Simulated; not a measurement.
## Dielectric response of RbBr (001) films: cost of one run

Plane-wave DFT, PBE, built-in PAW. The cell holds 16 atoms.

The input, input.yaml:

```yaml
crystal:
  lattice:
    - [4.87196572, 0.0, 0.0]
    - [0.0, 4.87196572, 0.0]
    - [0.0, 0.0, 42.115]
  atoms:
    - { symbol: Rb, position: [0.5, 0.5, 0.2078303721] }
    - { symbol: Br, position: [0.0, 0.0, 0.2066812321] }
    - { symbol: Rb, position: [0.0, 0.0, 0.2902592178] }
[... 7 atom lines left out ...]
    - { symbol: Rb, position: [0.0, 0.0, 0.6256735589] }
    - { symbol: Br, position: [0.5, 0.5, 0.6257540158] }
    - { symbol: Rb, position: [0.5, 0.5, 0.7097407821] }
    - { symbol: Br, position: [0.0, 0.0, 0.709457953] }
    - { symbol: Rb, position: [0.0, 0.0, 0.7921696287] }
    - { symbol: Br, position: [0.5, 0.5, 0.7933187677] }
kpoints:
  mp_grid: { grid: [6, 6, 1] }
hamiltonian:
  xc: pbe
scf:
  occupations: { method: fixed }
  convergence: { dr2_threshold: 1.0e-10 }
efield:
  axis: 3
  dipole_correction: true
  ramp_position: 0.97
  ramp_width: 0.06
  amplitude: 0.05
relax:
  f_tol: 0.0006
  max_steps: 70
output:
  write_potential: true
  write_density: true
  volumetric_format: npy
```

Command:

```sh
$ dft run input.yaml --threads 8 --pin off --max-ram 12288MiB --backend cpu --events-out ev --progress --plain --runs-dir out
```

The cutoff in use is 420 eV. For reference, a run of the same kind (10 atoms, 10 k-points, 50 bands and 14,751 plane waves; 29 SCF cycles) took 31 s and 1.7 GiB on the same hardware.

Q: Estimate wall time and peak memory on 8 threads of Arm Neoverse N1, shared host.

A cutoff of 420 eV is a sphere of radius 10.5 Å⁻¹, so a cell of 1000 Å³ holds about V·G³/6π² = 19,536 plane waves. At two electrons a band, the 128 electrons need 64 bands, and 16 more are carried. Symmetry cuts the 6×6×1 mesh from 36 to 10 points. The run has 10 k-points, 80 bands and 19,513 plane waves. Taking the work of a cycle as k-points × spins × bands × plane waves, that is 2.1 times the reference, or 65 s at the reference's 29 cycles. The run needed 36 SCF cycles over 4 ionic steps, which makes it about 81 s. One copy of the wavefunctions takes 0.23 GiB at 16 bytes a coefficient, against 0.11 GiB in the reference; grids, projectors and work arrays come on top. Measured: about 82 s, with a peak of 3 GiB. The estimate holds within 25 %.

[Logs are printed without paths, hosts, clocks, repeated set-up lines and the standing remarks that a program may print on its own settings, such as how far it seeks lower states.]

[Hosts, paths, dates, database ids (printed as entryN), source tags and the programs' standing remarks are cut or masked in the printed files.]

[Maps of the electrostatic potential energy from the program leave out the sawtooth potential of an applied field or a dipole correction, so their vacuum need not be flat; planar profiles and work functions include it.]
